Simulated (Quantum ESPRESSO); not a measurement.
# Carriers in MgI2 (invented, fluorite type), part 4 of 5

Aim: where do the bands of MgI2 (invented, fluorite type) have their extrema, how heavy are electrons and holes, and what Seebeck coefficient follows?

Quantum ESPRESSO 7.5; DFT PBE, scalar-relativistic, plane waves, GBRV ultrasoft pseudopotentials.

So far, gap on the ground-state mesh (eV): step 2 (a first look on a coarse mesh) 0.349; step 3 (relaxing the structure) 0.588. The relaxed cell has a = 7.528 Å (conventional setting).

### Step 5. Bands over the whole zone

Transport needs the bands over the whole zone. They are solved at fixed density on 14×14×14 points, with empty bands.

File nscf.in:

```
&control
  verbosity = 'high'
   calculation = 'nscf'
   prefix = 'x'
   outdir = './tmp'
   pseudo_dir = './pseudo'
/
&system
  nbnd = 21
   ibrav = 0
   nat = 3
   ntyp = 2
   ecutwfc = 45.0
   ecutrho = 270.0
   occupations = 'fixed'
/
&electrons
  diago_full_acc = .true.
  diago_thr_init = 1.0d-9
   conv_thr = 1.0d-12
   mixing_beta = 0.7
   electron_maxstep = 100
/
ATOMIC_SPECIES
 Mg     24.3050  Mg.upf
 I     126.9045  I.upf
CELL_PARAMETERS angstrom
     0.000000000    3.763821649    3.763821649
     3.763821649    0.000000000    3.763821649
     3.763821649    3.763821649    0.000000000
ATOMIC_POSITIONS crystal
 Mg     0.000000000   0.000000000   0.000000000
 I      0.250000000   0.250000000   0.250000000
 I      0.750000000   0.750000000   0.750000000
K_POINTS automatic
 14 14 14 0 0 0
```

Run with:

```bash
OMP_NUM_THREADS=1 mpirun -n 4 pw.x -nk 4 -in nscf.in > nscf.out
```

The log of the run:

```text
[banner, memory and clock lines left out]
Program PWSCF v.7.5

     Atomic positions and unit cell read from directory:
     ./tmp/x.save/

     Message from routine setup:
     using ibrav=0 with symmetry is DISCOURAGED, use correct ibrav instead

     G-vector sticks info

     bravais-lattice index     =            0
     lattice parameter (alat)  =      10.0587  a.u.
     unit-cell volume          =     719.6374 (a.u.)^3
     number of atoms/cell      =            3
     number of atomic types    =            2
     number of electrons       =        24.00
     number of Kohn-Sham states=           21
     kinetic-energy cutoff     =      45.0000  Ry
     charge density cutoff     =     270.0000  Ry
     Exchange-correlation= SLA  PW   PBE  PBE
                           (   1   4   3   4   0   0   0)

     celldm(1)=  10.058724  celldm(2)=   0.000000  celldm(3)=   0.000000
     celldm(4)=   0.000000  celldm(5)=   0.000000  celldm(6)=   0.000000

     crystal axes: (cart. coord. in units of alat)
               a(1) = (   0.000000   0.707107   0.707107 )
               a(2) = (   0.707107   0.000000   0.707107 )
               a(3) = (   0.707107   0.707107   0.000000 )

     reciprocal axes: (cart. coord. in units 2 pi/alat)
               b(1) = ( -0.707107  0.707107  0.707107 )
               b(2) = (  0.707107 -0.707107  0.707107 )
               b(3) = (  0.707107  0.707107 -0.707107 )

     PseudoPot. # 1 for Mg read from file:
     ./pseudo/Mg.upf
     Pseudo is Ultrasoft, Zval = 10.0
     Using radial grid of  821 points,  7 beta functions with:
                l(1) =   0
                l(2) =   0
                l(3) =   0
                l(4) =   1
                l(5) =   1
                l(6) =   2
                l(7) =   2
     Q(r) pseudized with  8 coefficients,  rinner =    1.200   1.200   1.200
                                                       1.200   1.200

     PseudoPot. # 2 for I  read from file:
     ./pseudo/I.upf
     Pseudo is Ultrasoft + core correction, Zval =  7.0
     Using radial grid of  893 points,  6 beta functions with:
                l(1) =   0
                l(2) =   0
                l(3) =   1
                l(4) =   1
                l(5) =   2
                l(6) =   2
     Q(r) pseudized with  8 coefficients,  rinner =    1.500   1.500   1.500
                                                       1.500   1.500

     atomic species   valence    mass     pseudopotential
     Mg               10.00    24.30500     Mg( 1.00)
     I                 7.00   126.90450     I ( 1.00)

     48 Sym. Ops., with inversion, found

   Cartesian axes

     site n.     atom                  positions (alat units)
         1        Mg     tau(   1) = (   0.0000000   0.0000000   0.0000000  )
         2        I      tau(   2) = (   0.3535534   0.3535534   0.3535534  )
         3        I      tau(   3) = (   1.0606602   1.0606602   1.0606602  )

   Crystallographic axes

     site n.     atom                  positions (cryst. coord.)
         1        Mg     tau(   1) = (  0.0000000  0.0000000  0.0000000  )
         2        I      tau(   2) = (  0.2500000  0.2500000  0.2500000  )
         3        I      tau(   3) = (  0.7500000  0.7500000  0.7500000  )

     number of k points=   104
                       cart. coord. in units 2pi/alat
        k(    1) = (   0.0000000   0.0000000   0.0000000), wk =   0.0007289
        k(    2) = (   0.0505076   0.0505076  -0.0505076), wk =   0.0058309
        k(    3) = (   0.1010153   0.1010153  -0.1010153), wk =   0.0058309
        k(    4) = (   0.1515229   0.1515229  -0.1515229), wk =   0.0058309
        k(    5) = (   0.2020305   0.2020305  -0.2020305), wk =   0.0058309
        k(    6) = (   0.2525381   0.2525381  -0.2525381), wk =   0.0058309
        [...]

                       cryst. coord.
        k(    1) = (   0.0000000   0.0000000   0.0000000), wk =   0.0007289
        k(    2) = (  -0.0000000  -0.0000000   0.0714286), wk =   0.0058309
        k(    3) = (  -0.0000000  -0.0000000   0.1428571), wk =   0.0058309
        k(    4) = (  -0.0000000  -0.0000000   0.2142857), wk =   0.0058309
        k(    5) = (  -0.0000000  -0.0000000   0.2857143), wk =   0.0058309
        k(    6) = (   0.0000000   0.0000000   0.3571429), wk =   0.0058309
        [...]

     Dense  grid:    53977 G-vectors     FFT dimensions: (  54,  54,  54)

     Smooth grid:    29363 G-vectors     FFT dimensions: (  45,  45,  45)

     Dynamical RAM for                 wfc:       1.18 MB

     Dynamical RAM for     wfc (w. buffer):       1.18 MB

     Dynamical RAM for           str. fact:       1.65 MB

     Dynamical RAM for           local pot:       0.00 MB

     Dynamical RAM for          nlocal pot:       3.08 MB

     Dynamical RAM for                qrad:       3.52 MB

     Dynamical RAM for          rho,v,vnew:       6.07 MB

     Dynamical RAM for           G-vectors:       3.31 MB

     Dynamical RAM for          h,s,v(r/c):       0.08 MB

     Dynamical RAM for          <psi|beta>:       0.02 MB

     Dynamical RAM for                 psi:       2.35 MB

     Dynamical RAM for                hpsi:       2.35 MB

     Dynamical RAM for                spsi:       2.35 MB

     Dynamical RAM for      wfcinit/wfcrot:       2.36 MB

     Dynamical RAM for           addusdens:      43.24 MB

     Check: negative core charge=   -0.000002

     The potential is recalculated from file :
     ./tmp/x.save/charge-density

     Starting wfcs are   13 randomized atomic wfcs +    8 random wfcs

     Band Structure Calculation
     Davidson diagonalization with overlap

     Computing kpt #:     1  of    26 on this pool

     Computing kpt #:     2  of    26 on this pool

     Computing kpt #:     3  of    26 on this pool

     Computing kpt #:     4  of    26 on this pool

     Computing kpt #:     5  of    26 on this pool

     Computing kpt #:     6  of    26 on this pool

     Computing kpt #:     7  of    26 on this pool

     Computing kpt #:     8  of    26 on this pool

     Computing kpt #:     9  of    26 on this pool

     Computing kpt #:    10  of    26 on this pool

     Computing kpt #:    11  of    26 on this pool

     Computing kpt #:    12  of    26 on this pool

     Computing kpt #:    13  of    26 on this pool

     Computing kpt #:    14  of    26 on this pool

     Computing kpt #:    15  of    26 on this pool

     Computing kpt #:    16  of    26 on this pool

     Computing kpt #:    17  of    26 on this pool

     Computing kpt #:    18  of    26 on this pool

     Computing kpt #:    19  of    26 on this pool

     Computing kpt #:    20  of    26 on this pool

     Computing kpt #:    21  of    26 on this pool

     Computing kpt #:    22  of    26 on this pool

     Computing kpt #:    23  of    26 on this pool

     Computing kpt #:    24  of    26 on this pool

     Computing kpt #:    25  of    26 on this pool

     Computing kpt #:    26  of    26 on this pool

     ethr =  1.00E-09,  avg # of iterations = 41.3

     End of band structure calculation

          k = 0.0000 0.0000 0.0000 (  3695 PWs)   bands (ev):

   -73.1980 -39.9506 -39.9506 -39.9506  -8.8039  -7.2694   1.1712   1.1712
     1.1712   3.0020   3.0020   3.0020   4.6833   7.2338   7.2338   7.2338
     9.3113   9.3113  10.6842  15.9848  15.9848

          k = 0.0505 0.0505-0.0505 (  3695 PWs)   bands (ev):

   -73.1980 -39.9506 -39.9506 -39.9506  -8.7857  -7.2896   1.1609   1.1797
     1.1797   2.8197   2.9540   2.9540   4.9099   7.2670   7.2888   7.2888
     9.4181   9.4181  10.8332  15.3019  15.6848

          k = 0.1010 0.1010-0.1010 (  3668 PWs)   bands (ev):

   -73.1980 -39.9506 -39.9506 -39.9506  -8.7317  -7.3489   1.1267   1.2064
     1.2064   2.4602   2.8206   2.8206   5.3804   7.4108   7.4536   7.4536
     9.7214   9.7214  11.2395  14.4071  14.9958

          k = 0.1515 0.1515-0.1515 (  3671 PWs)   bands (ev):

   -73.1980 -39.9506 -39.9506 -39.9506  -8.6443  -7.4442   1.0613   1.2540
     1.2540   2.1166   2.6278   2.6278   5.8466   7.7247   7.7247   7.7608
    10.1742  10.1742  11.7530  13.6769  14.1679

     [... levels at further points cut ...]
          k =-0.7071 0.3030-0.0000 (  3672 PWs)   bands (ev):

   -73.1980 -39.9506 -39.9506 -39.9506  -8.0631  -7.9523  -0.5207   0.0943
     1.3727   2.0336   3.7522   3.9222   5.9474   8.3730   9.3012   9.7100
    11.6593  11.8689  12.0602  12.3339  12.9711

     highest occupied, lowest unoccupied level (ev):     4.0955    4.6833

     XML data file, pseudopotentials, collected wavefunctions
```

Wall time 35 s (4 MPI ranks of Arm Neoverse V1, shared host); peak memory 0.1 GiB.

This step gave:

```
gap on the band mesh : 0.5878 eV
```

### Step 6. Bands along a path

Eigenvalues along a path through the zone show the dispersion between the points of the mesh.

A path through the symmetry points, for the eye.

bands.in, as its differences from nscf.in of step 5:

```diff
@@ -2,3 +2,3 @@
   verbosity = 'high'
-   calculation = 'nscf'
+   calculation = 'bands'
    prefix = 'x'
@@ -34,3 +34,12 @@
  I      0.750000000   0.750000000   0.750000000
-K_POINTS automatic
- 14 14 14 0 0 0
+K_POINTS crystal
+ 50
+   0.000000000  0.000000000  0.000000000 1
+   0.062500000  0.000000000  0.062500000 1
+   0.125000000  0.000000000  0.125000000 1
+   0.187500000  0.000000000  0.187500000 1
+   0.250000000  0.000000000  0.250000000 1
+   0.312500000  0.000000000  0.312500000 1
+   0.375000000  0.000000000  0.375000000 1
+   0.437500000  0.000000000  0.437500000 1
+      [... 42 more points cut here ...]
```

Run with:

```bash
OMP_NUM_THREADS=1 mpirun -n 4 pw.x -nk 4 -in bands.in > bands.out
```

The log of the run:

```text
[banner, memory and clock lines left out]
Program PWSCF v.7.5

     Atomic positions and unit cell read from directory:
     ./tmp/x.save/

     Message from routine setup:
     using ibrav=0 with symmetry is DISCOURAGED, use correct ibrav instead

     G-vector sticks info

     bravais-lattice index     =            0
     lattice parameter (alat)  =      10.0587  a.u.
     unit-cell volume          =     719.6374 (a.u.)^3
     number of atoms/cell      =            3
     number of atomic types    =            2
     number of electrons       =        24.00
     number of Kohn-Sham states=           21
     kinetic-energy cutoff     =      45.0000  Ry
     charge density cutoff     =     270.0000  Ry
     Exchange-correlation= SLA  PW   PBE  PBE
                           (   1   4   3   4   0   0   0)

     celldm(1)=  10.058724  celldm(2)=   0.000000  celldm(3)=   0.000000
     celldm(4)=   0.000000  celldm(5)=   0.000000  celldm(6)=   0.000000

     crystal axes: (cart. coord. in units of alat)
               a(1) = (   0.000000   0.707107   0.707107 )
               a(2) = (   0.707107   0.000000   0.707107 )
               a(3) = (   0.707107   0.707107   0.000000 )

     reciprocal axes: (cart. coord. in units 2 pi/alat)
               b(1) = ( -0.707107  0.707107  0.707107 )
               b(2) = (  0.707107 -0.707107  0.707107 )
               b(3) = (  0.707107  0.707107 -0.707107 )

     PseudoPot. # 1 for Mg read from file:
     ./pseudo/Mg.upf
     Pseudo is Ultrasoft, Zval = 10.0
     Using radial grid of  821 points,  7 beta functions with:
                l(1) =   0
                l(2) =   0
                l(3) =   0
                l(4) =   1
                l(5) =   1
                l(6) =   2
                l(7) =   2
     Q(r) pseudized with  8 coefficients,  rinner =    1.200   1.200   1.200
                                                       1.200   1.200

     PseudoPot. # 2 for I  read from file:
     ./pseudo/I.upf
     Pseudo is Ultrasoft + core correction, Zval =  7.0
     Using radial grid of  893 points,  6 beta functions with:
                l(1) =   0
                l(2) =   0
                l(3) =   1
                l(4) =   1
                l(5) =   2
                l(6) =   2
     Q(r) pseudized with  8 coefficients,  rinner =    1.500   1.500   1.500
                                                       1.500   1.500

     atomic species   valence    mass     pseudopotential
     Mg               10.00    24.30500     Mg( 1.00)
     I                 7.00   126.90450     I ( 1.00)

     48 Sym. Ops., with inversion, found

   Cartesian axes

     site n.     atom                  positions (alat units)
         1        Mg     tau(   1) = (   0.0000000   0.0000000   0.0000000  )
         2        I      tau(   2) = (   0.3535534   0.3535534   0.3535534  )
         3        I      tau(   3) = (   1.0606602   1.0606602   1.0606602  )

   Crystallographic axes

     site n.     atom                  positions (cryst. coord.)
         1        Mg     tau(   1) = (  0.0000000  0.0000000  0.0000000  )
         2        I      tau(   2) = (  0.2500000  0.2500000  0.2500000  )
         3        I      tau(   3) = (  0.7500000  0.7500000  0.7500000  )

     number of k points=    50
                       cart. coord. in units 2pi/alat
        k(    1) = (   0.0000000   0.0000000   0.0000000), wk =   0.0400000
        k(    2) = (   0.0000000   0.0883883   0.0000000), wk =   0.0400000
        k(    3) = (   0.0000000   0.1767767   0.0000000), wk =   0.0400000
        k(    4) = (  -0.0000000   0.2651650   0.0000000), wk =   0.0400000
        k(    5) = (   0.0000000   0.3535534   0.0000000), wk =   0.0400000
        k(    6) = (   0.0000000   0.4419417  -0.0000000), wk =   0.0400000
        [...]

                       cryst. coord.
        k(    1) = (   0.0000000   0.0000000   0.0000000), wk =   0.0400000
        k(    2) = (   0.0625000   0.0000000   0.0625000), wk =   0.0400000
        k(    3) = (   0.1250000   0.0000000   0.1250000), wk =   0.0400000
        k(    4) = (   0.1875000   0.0000000   0.1875000), wk =   0.0400000
        k(    5) = (   0.2500000   0.0000000   0.2500000), wk =   0.0400000
        k(    6) = (   0.3125000   0.0000000   0.3125000), wk =   0.0400000
        [...]

     Dense  grid:    53977 G-vectors     FFT dimensions: (  54,  54,  54)

     Smooth grid:    29363 G-vectors     FFT dimensions: (  45,  45,  45)

     Dynamical RAM for                 wfc:       1.18 MB

     Dynamical RAM for     wfc (w. buffer):       1.18 MB

     Dynamical RAM for           str. fact:       1.65 MB

     Dynamical RAM for           local pot:       0.00 MB

     Dynamical RAM for          nlocal pot:       3.08 MB

     Dynamical RAM for                qrad:       3.52 MB

     Dynamical RAM for          rho,v,vnew:       6.07 MB

     Dynamical RAM for           G-vectors:       3.31 MB

     Dynamical RAM for          h,s,v(r/c):       0.08 MB

     Dynamical RAM for          <psi|beta>:       0.02 MB

     Dynamical RAM for                 psi:       2.35 MB

     Dynamical RAM for                hpsi:       2.35 MB

     Dynamical RAM for                spsi:       2.35 MB

     Dynamical RAM for      wfcinit/wfcrot:       2.36 MB

     Dynamical RAM for           addusdens:      43.24 MB

     Check: negative core charge=   -0.000002

     The potential is recalculated from file :
     ./tmp/x.save/charge-density

     Starting wfcs are   13 randomized atomic wfcs +    8 random wfcs

     Band Structure Calculation
     Davidson diagonalization with overlap

     Computing kpt #:     1  of    13 on this pool

     Computing kpt #:     2  of    13 on this pool

     Computing kpt #:     3  of    13 on this pool

     Computing kpt #:     4  of    13 on this pool

     Computing kpt #:     5  of    13 on this pool

     Computing kpt #:     6  of    13 on this pool

     Computing kpt #:     7  of    13 on this pool

     Computing kpt #:     8  of    13 on this pool

     Computing kpt #:     9  of    13 on this pool

     Computing kpt #:    10  of    13 on this pool

     Computing kpt #:    11  of    13 on this pool

     Computing kpt #:    12  of    13 on this pool

     Computing kpt #:    13  of    13 on this pool

     ethr =  1.00E-09,  avg # of iterations = 43.3

     End of band structure calculation

          k = 0.0000 0.0000 0.0000 (  3695 PWs)   bands (ev):

   -73.1980 -39.9506 -39.9506 -39.9506  -8.8039  -7.2694   1.1712   1.1712
     1.1712   3.0020   3.0020   3.0020   4.6833   7.2338   7.2338   7.2338
     9.3113   9.3113  10.6842  15.9848  15.9848

          k = 0.0000 0.0884 0.0000 (  3695 PWs)   bands (ev):

   -73.1980 -39.9506 -39.9506 -39.9506  -8.7854  -7.2897   1.1326   1.1326
     1.2570   2.6902   3.0251   3.0251   4.8946   7.1777   7.3361   7.3361
     9.3477   9.4894  10.8368  15.4485  15.4485

          k = 0.0000 0.1768 0.0000 (  3675 PWs)   bands (ev):

   -73.1980 -39.9506 -39.9506 -39.9506  -8.7316  -7.3464   1.0284   1.0284
     1.5072   2.0478   3.0896   3.0896   5.2308   7.0867   7.6328   7.6328
     9.4562   9.9628  11.2589  14.6676  14.6676

          k =-0.0000 0.2652 0.0000 (  3651 PWs)   bands (ev):

   -73.1980 -39.9506 -39.9506 -39.9506  -8.6482  -7.4280   0.8853   0.8853
     1.3440   1.9008   3.1845   3.1845   5.4251   7.0947   8.0958   8.0958
     9.6353  10.6024  11.8371  13.9156  13.9156

     [... levels at further points cut ...]
          k = 0.0000 0.7071 0.0000 (  3692 PWs)   bands (ev):

   -73.1980 -39.9507 -39.9506 -39.9506  -8.2422  -7.7412  -0.6952   0.3891
     0.3891   3.6041   3.6041   4.0955   5.1797   8.1876  10.5341  10.5341
    10.5800  10.9990  11.3484  12.8675  13.0723

     XML data file, pseudopotentials, collected wavefunctions
```

Elapsed: 18 s, on 4 MPI ranks; peak memory 0.1 GiB; 73 s of CPU time.

Electronic bands along the path, in eV, zero at the Fermi or highest occupied level of the dense run; v1 is the highest filled band, c1 the lowest empty one:

| point | v4 | v3 | v2 | v1 | c1 | c2 | c3 | c4 |
| --- | --- | --- | --- | --- | --- | --- | --- | --- |
| Γ | -2.92 | -1.09 | -1.09 | -1.09 | 0.59 | 3.14 | 3.14 | 3.14 |
| halfway | -3.36 | -1.69 | -0.80 | -0.80 | 1.35 | 3.16 | 4.59 | 4.59 |
| X | -3.71 | -0.49 | -0.49 | 0.00 | 1.08 | 4.09 | 6.44 | 6.44 |
| halfway | -3.64 | -0.71 | -0.64 | -0.04 | 1.27 | 4.42 | 5.60 | 6.15 |
| U | -3.44 | -1.21 | -1.00 | -0.15 | 1.74 | 4.95 | 5.19 | 5.52 |
| jump to K | -3.44 | -1.21 | -1.00 | -0.15 | 1.74 | 4.95 | 5.19 | 5.52 |
| halfway | -2.57 | -2.35 | -2.18 | -0.74 | 1.95 | 3.76 | 4.04 | 4.76 |
| Γ | -2.92 | -1.09 | -1.09 | -1.09 | 0.59 | 3.14 | 3.14 | 3.14 |
| halfway | -2.81 | -2.12 | -1.58 | -1.58 | 1.95 | 3.80 | 3.80 | 3.94 |
| L | -2.47 | -2.47 | -2.23 | -2.23 | 2.65 | 5.09 | 5.09 | 5.97 |
| halfway | -2.48 | -2.44 | -1.08 | -0.91 | 2.25 | 4.65 | 5.26 | 5.85 |
| W | -2.40 | -2.40 | -0.33 | -0.19 | 1.91 | 4.19 | 5.42 | 5.42 |
| halfway | -3.35 | -1.18 | -0.43 | -0.07 | 1.44 | 4.63 | 5.06 | 6.07 |
| X | -3.71 | -0.49 | -0.49 | 0.00 | 1.08 | 4.09 | 6.44 | 6.44 |

The path shows an indirect gap of 0.59 eV (valence top at X, conduction bottom at Γ). The least direct gap is 1.08 eV.

(Continued in part 5 of 5.)

[Launcher and loader lines and one remark on files are left out of these logs.]

[Logs are printed without paths, hosts, clocks, repeated set-up lines and the standing remarks that a program may print on its own settings, such as how far it seeks lower states.]

[Hosts, paths, dates, database ids (printed as entryN), source tags and the programs' standing remarks are cut or masked in the printed files.]
